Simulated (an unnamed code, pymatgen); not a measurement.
**Powder indexing, worked**

A single-phase powder gives the lines below with X-rays of λ = 0.2066 Å. It contains Sn and H.

Calculated pattern (pymatgen): kinematic powder X-ray diffraction, neutral independent atoms without anomalous dispersion, Lorentz-polarisation factor of an unpolarised beam without monochromator, isotropic B of 0.88 Å² (Sn) and 2.41 Å² (H). The library's third form-factor coefficient of Sn was corrected from 2.118 to 2.78. Listed are lines of intensity 1 or more between 0° and 13°.

| 2θ (°) | I |
| --- | --- |
| 4.009 | 24.4 |
| 4.014 | 100.0 |
| 4.919 | 28.4 |
| 6.347 | 28.1 |
| 6.950 | 20.8 |
| 6.958 | 10.5 |
| 8.024 | 3.3 |
| 8.033 | 12.8 |
| 8.036 | 25.8 |
| 9.415 | 7.3 |
| 9.841 | 12.5 |
| 9.847 | 3.1 |
| 10.623 | 4.7 |
| 10.628 | 4.7 |
| 10.635 | 4.6 |
| 10.637 | 4.6 |
| 11.012 | 4.0 |
| 11.724 | 6.3 |
| 12.062 | 2.8 |
| 12.710 | 4.4 |
| 12.714 | 2.2 |
| 12.722 | 4.4 |

**Task.** Index the lines, give the cell and say what the absences tell of the space group.

A cell with tetragonal axes accounts for every line: 1/d² = (h² + k²)/a² + l²/c². Least squares over the listed lines gives 1/a² = 0.086279 and 1/c² = 0.028669 Å⁻².

```
2θ (°)  1/d² obs  hkl  1/d² calc
 4.009   0.11465  002    0.11468
 4.014   0.11494  101    0.11495
 4.919   0.17258  110    0.17256
 6.347   0.28720  112    0.28723
 6.950   0.34430  103    0.34430
 6.958   0.34509  200    0.34512
 8.024   0.45874  004    0.45870
 8.033   0.45977  202    0.45979
 8.036   0.46011  211    0.46006
 9.415   0.63119  114    0.63126
 9.841   0.68945  213    0.68942
 9.847   0.69029  220    0.69023
10.623   0.80305  105    0.80300
10.628   0.80381  204    0.80382
10.635   0.80486  222    0.80491
10.637   0.80516  301    0.80518
11.012   0.86276  310    0.86279
11.724   0.97753  312    0.97747
12.062   1.03449  303    1.03453
12.710   1.14816  215    1.14812
12.714   1.14888  224    1.14893
12.722   1.15032  321    1.15030
```

Cell: a = 3.404 Å, c = 5.906 Å; volume 68.5 Å³.

All indices obey h+k+l=2n, so the lattice is body-centred (I). The space group sets no further condition on zones or rows. Absences alone leave I4, I-4, I4/m, I422, I4mm, I-4m2, I-42m and I4/mmm; intensities must choose among them.

The lines alone don't give the cell's content. In the model, 2 formula units of SnH fill the cell, 17.1 Å³ a site, density 5.81 g/cm³.

The structure behind the pattern is SnH in I-4m2 (no. 119):

```
site  atom  x    y    z
  2a    Sn  0    0    0
  2c     H  0  1/2  1/4
```

The structure is made up (other elements in a known structure type) and was relaxed with DFT (PBE) in that symmetry; it need not be stable.

Wall times of the underlying runs (SnH), all on 4 threads of Intel Xeon 6975P-C (Granite Rapids), shared host:

| program | run | level | atoms | k-mesh | cutoff | wall time |
| --- | --- | --- | --- | --- | --- | --- |
| pymatgen | X-ray powder pattern | – | – | – | – | 1 s |
| unnamed code | cell relaxation | PBE | 2 | 11×11×11 | 420 eV | 8.4 s |

[Logs are printed without paths, hosts, clocks, repeated set-up lines and the standing remarks that a program may print on its own settings, such as how far it seeks lower states.]

[A formula made up here can match a known compound.]
